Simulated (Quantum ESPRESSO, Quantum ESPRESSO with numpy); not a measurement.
# GeF2 (invented, fluorite type): band edges, effective masses and transport, part 6 of 6

How do electrons and holes move in GeF2 (invented, fluorite type)? Find the band edges, their curvature and the transport coefficients against doping.

Quantum ESPRESSO 7.5; DFT LDA, scalar-relativistic, plane waves, GBRV ultrasoft pseudopotentials.

So far. Step 6 (Bands along a path): The path shows an indirect gap of 3.67 eV (valence top at L, conduction bottom between Γ and X). The least direct gap is 4.07 eV. Step 9 (Curvature at the band edges): The refined gap is 3.662 eV, 6 meV under the value on the ground-state mesh, which misses an extremum.

**10. Boltzmann transport at constant relaxation time**

The bands are interpolated by star functions and summed on a fine mesh. With rigid bands and one relaxation time τ, the Seebeck coefficient is free of τ and the conductivities scale with it.

This step: DFT LDA, scalar-relativistic, plane waves, GBRV ultrasoft pseudopotentials (Quantum ESPRESSO with numpy post-processing).

Numbers from this step:

```
hole density-of-states mass at 300 K     : 26.1 m_e, all valleys
electron density-of-states mass at 300 K : 2.99 m_e, all valleys; rough where light
gap used                                 : 3.662 eV
```

Rigid bands, constant relaxation time; rows that the mesh does not resolve are left out; x, y and z agree. Transport, by row, the first 40 of 48 rows:

```tsv
T (K)	doping (cm^-3, + holes)	mu - E_VBM (eV)	S x (uV/K)	sigma/tau x (1/(Ω m s))	kappa_e/tau x (W/(m K s))	S² sigma/tau x (W/(m K² s))	R_H, B along z (cm³/C)	Lorenz number (1e-8 V²/K²)	conductivity mass (m_e)	minority/majority carriers	mean S with tau ~ 1/DOS (uV/K)
300	-1.00e21	3.788	-69.3	3.73e19	2.42e14	1.79e11	-0.00526	2.16	0.755	7.70e-64	-55.1
300	-3.00e20	3.705	-148.3	1.14e19	6.38e13	2.51e11	-0.0175	1.86	0.739	6.50e-62	-128.8
300	-1.00e20	3.662	-235.7	3.84e18	2.00e13	2.13e11	-0.0526	1.74	0.735	1.00e-60	-210.1
300	-3.00e19	3.626	-336.7	1.15e18	5.87e12	1.31e11	-0.176	1.69	0.733	1.40e-59	-307.5
300	-1.00e19	3.596	-430.6	3.85e17	1.94e12	7.14e10	-0.527	1.68	0.732	1.30e-58	-400.1
300	-3.00e18	3.565	-534	1.16e17	5.81e11	3.29e10	-1.76	1.68	0.732	1.50e-57	-503.1
300	-1.00e18	3.536	-628.6	3.85e16	1.94e11	1.52e10	-5.27	1.68	0.732	1.30e-56	-597.6
300	-1.00e17	3.477	-827	3.85e15	1.94e10	2.63e9	-52.7	1.68	0.732	1.30e-54	-795.9
300	1.00e17	0.2694	1088	8.66e14	3.02e9	1.03e9	-0.543	1.16	3.25	1.30e-54	1110
300	1.00e18	0.2098	889.7	8.66e15	3.02e10	6.86e9	-0.0543	1.16	3.25	1.30e-56	911.4
300	3.00e18	0.1814	795	2.60e16	9.05e10	1.64e10	-0.0182	1.16	3.25	1.50e-57	816.8
300	1.00e19	0.1503	691.3	8.66e16	3.02e11	4.14e10	-0.00549	1.16	3.25	1.30e-58	713.1
300	3.00e19	0.1218	596.6	2.60e17	9.05e11	9.25e10	-0.00187	1.16	3.25	1.50e-59	618.5
300	1.00e20	0.0905	492.8	8.65e17	3.02e12	2.10e11	-6.07e-4	1.16	3.26	1.30e-60	515.1
300	3.00e20	0.0616	398	2.59e18	9.08e12	4.11e11	-2.45e-4	1.17	3.26	1.40e-61	421.4
300	1.00e21	0.0286	293.9	8.58e18	3.05e13	7.41e11	-1.17e-4	1.19	3.28	1.20e-62	320.7
600	-1.00e21	3.776	-122.8	3.66e19	4.24e14	5.52e11	-0.00529	1.93	0.769	1.40e-31	-101
600	-3.00e20	3.672	-216	1.12e19	1.16e14	5.23e11	-0.0175	1.73	0.755	3.40e-30	-192.1
600	-1.00e20	3.604	-308	3.75e18	3.75e13	3.56e11	-0.0526	1.67	0.751	3.90e-29	-282.6
600	-3.00e19	3.537	-410.8	1.13e18	1.11e13	1.90e11	-0.175	1.64	0.749	4.70e-28	-384.8
600	-1.00e19	3.479	-505.2	3.76e17	3.70e12	9.60e10	-0.526	1.64	0.749	4.30e-27	-479
600	-3.00e18	3.417	-608.9	1.13e17	1.11e12	4.18e10	-1.75	1.63	0.749	4.80e-26	-582.5
600	-1.00e18	3.36	-703.5	3.76e16	3.69e11	1.86e10	-5.26	1.63	0.749	4.30e-25	-677.2
600	-1.00e17	3.241	-901.9	3.76e15	3.69e10	3.06e9	-52.6	1.63	0.749	4.30e-23	-875.6
600	1.00e17	0.5784	1122	8.07e14	4.92e9	1.02e9	-7.17	1.02	3.49	4.30e-23	-
600	1.00e18	0.4594	923	8.07e15	4.92e10	6.88e9	-0.717	1.02	3.49	4.30e-25	963.5
600	3.00e18	0.4026	828.4	2.42e16	1.48e11	1.66e10	-0.239	1.02	3.49	4.80e-26	868.8
600	1.00e19	0.3403	724.6	8.07e16	4.92e11	4.24e10	-0.0718	1.02	3.49	4.30e-27	765.1
600	3.00e19	0.2834	629.9	2.42e17	1.48e12	9.61e10	-0.024	1.02	3.49	4.80e-28	670.4
600	1.00e20	0.2209	526.1	8.07e17	4.93e12	2.23e11	-0.00722	1.02	3.49	4.30e-29	566.6
600	3.00e20	0.1635	431.2	2.42e18	1.48e13	4.50e11	-0.00244	1.02	3.5	4.70e-30	471.8
600	1.00e21	0.0988	326.5	8.04e18	5.01e13	8.57e11	-7.67e-4	1.04	3.51	4.10e-31	367.5
900	-1.00e21	3.753	-160.9	3.58e19	5.85e14	9.27e11	-0.00532	1.82	0.787	9.80e-21	-134.1
900	-3.00e20	3.624	-258.3	1.09e19	1.66e14	7.29e11	-0.0177	1.69	0.773	1.70e-19	-230.8
900	-1.00e20	3.528	-351.3	3.66e18	5.42e13	4.52e11	-0.0529	1.65	0.769	1.80e-18	-323.4
900	-3.00e19	3.431	-454.5	1.10e18	1.62e13	2.27e11	-0.176	1.63	0.768	2.10e-17	-426.4
900	-1.00e19	3.345	-549	3.67e17	5.37e12	1.11e11	-0.529	1.63	0.768	1.90e-16	-520.8
900	-3.00e18	3.251	-652.7	1.10e17	1.61e12	4.69e10	-1.76	1.62	0.768	2.10e-15	-624.5
900	-1.00e18	3.166	-747.4	3.67e16	5.37e11	2.05e10	-5.29	1.62	0.768	1.90e-14	-719.2
900	-1.00e17	2.987	-945.8	3.67e15	5.37e10	3.28e9	-52.9	1.62	0.767	1.90e-12	-917.6
```

Mean of the diagonal. The Seebeck coefficient by p-type doping:

```tsv
p-type doping (cm^-3)	300 K (μV/K)	600 K (μV/K)	900 K (μV/K)
1.0e17	1088	1122	1137
1.0e18	890	923	938
3.0e18	795	828	844
1.0e19	691	725	740
3.0e19	597	630	645
1.0e20	493	526	541
3.0e20	398	431	446
1.0e21	294	326	342
```

The density of states has structure finer than the step of the table below, so its rows give means over 0.25 eV, whole bins alone (the curve runs from -1.5 to 5.14 eV). Peaks (eV: height): -0.020: 6.73, 4.700: 2.95.

Table of density of states by energy, zero at the valence-band maximum; means over each step:

energy (eV), density of states (states/eV/cell) and a bar:
```
    -1.25       0.28 ###
    -1.00       0.40 ####
    -0.75       0.61 #######
    -0.50       1.08 ############
    -0.25       2.32 ##########################
     0.00       2.73 ##############################
     0.25       0.00 
     0.50       0.00 
     0.75       0.00 
     1.00       0.00 
     1.25       0.00 
     1.50       0.00 
     1.75       0.00 
     2.00       0.00 
     2.25       0.00 
     2.50       0.00 
     2.75       0.00 
     3.00       0.00 
     3.25       0.00 
     3.50       0.00 
     3.75       0.30 ###
     4.00       0.56 ######
     4.25       0.80 #########
     4.50       1.24 ##############
     4.75       2.35 ##########################
     5.00       1.60 ##################
```

Settings: bands on 18×18×18 points, 1247 star functions (5 a point), sums on 108×108×108; no shift of the gap.

The thermal density-of-states mass of electrons, 3.0 mₑ, agrees with 2.8 mₑ from the curvature and the valley count.

**11. What came out**

| Property | Result |
| --- | --- |
| gap | 3.662 eV, indirect |
| valence-band maximum | L |
| conduction-band minimum | Γ–X at 0.80 |
| electron masses (mₑ) | 0.516, 0.516, 2.28 |
| electron valleys | 6 |
| hole masses (mₑ) | 0.833, 17.7, 17.7 |
| hole valleys | 4 |
| Seebeck coefficient at 300 K, n-type 1e19 cm⁻³ (x, y, z) | -431, -431, -431 µV/K |
| Seebeck coefficient at 300 K, p-type 1e19 cm⁻³ (x, y, z) | 691, 691, 691 µV/K |

In words: GeF2 (invented, fluorite type) has an indirect gap of 3.66 eV at this level, from L to Γ–X at 0.80, with conductivity masses of 0.69 mₑ (from the curvature) for electrons and 2.3 mₑ for holes. The conduction valley is strongly anisotropic: its heaviest mass is 4.4 times its lightest. At 1e20 cm⁻³ and 300 K the power factor over τ is about equal for electrons and holes. Between 1e17 and 1e18 cm⁻³ the Seebeck coefficient of holes falls by 198 µV/K, the (k/e) ln 10 = 198 µV/K a decade of a non-degenerate gas. At 300 K and 1e18 cm⁻³ the holes give a Lorenz number of 1.16e-8 V²/K², against 1.86e-8 for one parabolic band: bands that are flat along one direction or narrow against kT pull it down (1.49e-8 in two dimensions). Holes in wide-gap halides tend to trap themselves and hop, and such crystals are hard to dope, so the p-type rows are formal. Semilocal functionals usually give gaps that are too small, and light masses that are too light along with them. Spin–orbit coupling is left out, which can shift and split bands of the heavier elements. The structure was built on a prototype and is not known to exist; its stability against other structures was not tested. A zone-centre mode is imaginary: this structure is unstable and would distort.

Measured cost of this study's runs, whether or not they are used above (Quantum ESPRESSO's pw.x, LDA, GeF2, 3 atoms, cutoff 45 Ry), all on 4 MPI ranks of Arm Neoverse V2, shared host:

| run | k-mesh | dense mesh | runs | wall time |
| --- | --- | --- | --- | --- |
| SCF | 6×6×6 | – | 1 | 2 s |
| cell relaxation | 8×8×8 | – | 1 | 15 s |
| SCF | 8×8×8 | – | 1 | 3.9 s |
| states at fixed density | 18×18×18 | 18×18×18 | 1 | 8.7 s |
| bands at fixed density | – | – | 4 | 2.4 to 7.1 s each |

Each time is that of one step. Some steps read the files of earlier runs, which need not all be listed here.

[Launcher and loader lines and one remark on files are left out of these logs.]

[Logs are printed without paths, hosts, clocks, repeated set-up lines and the standing remarks that a program may print on its own settings, such as how far it seeks lower states.]

[Hosts, paths, dates, database ids (printed as entryN), source tags and the programs' standing remarks are cut or masked in the printed files.]
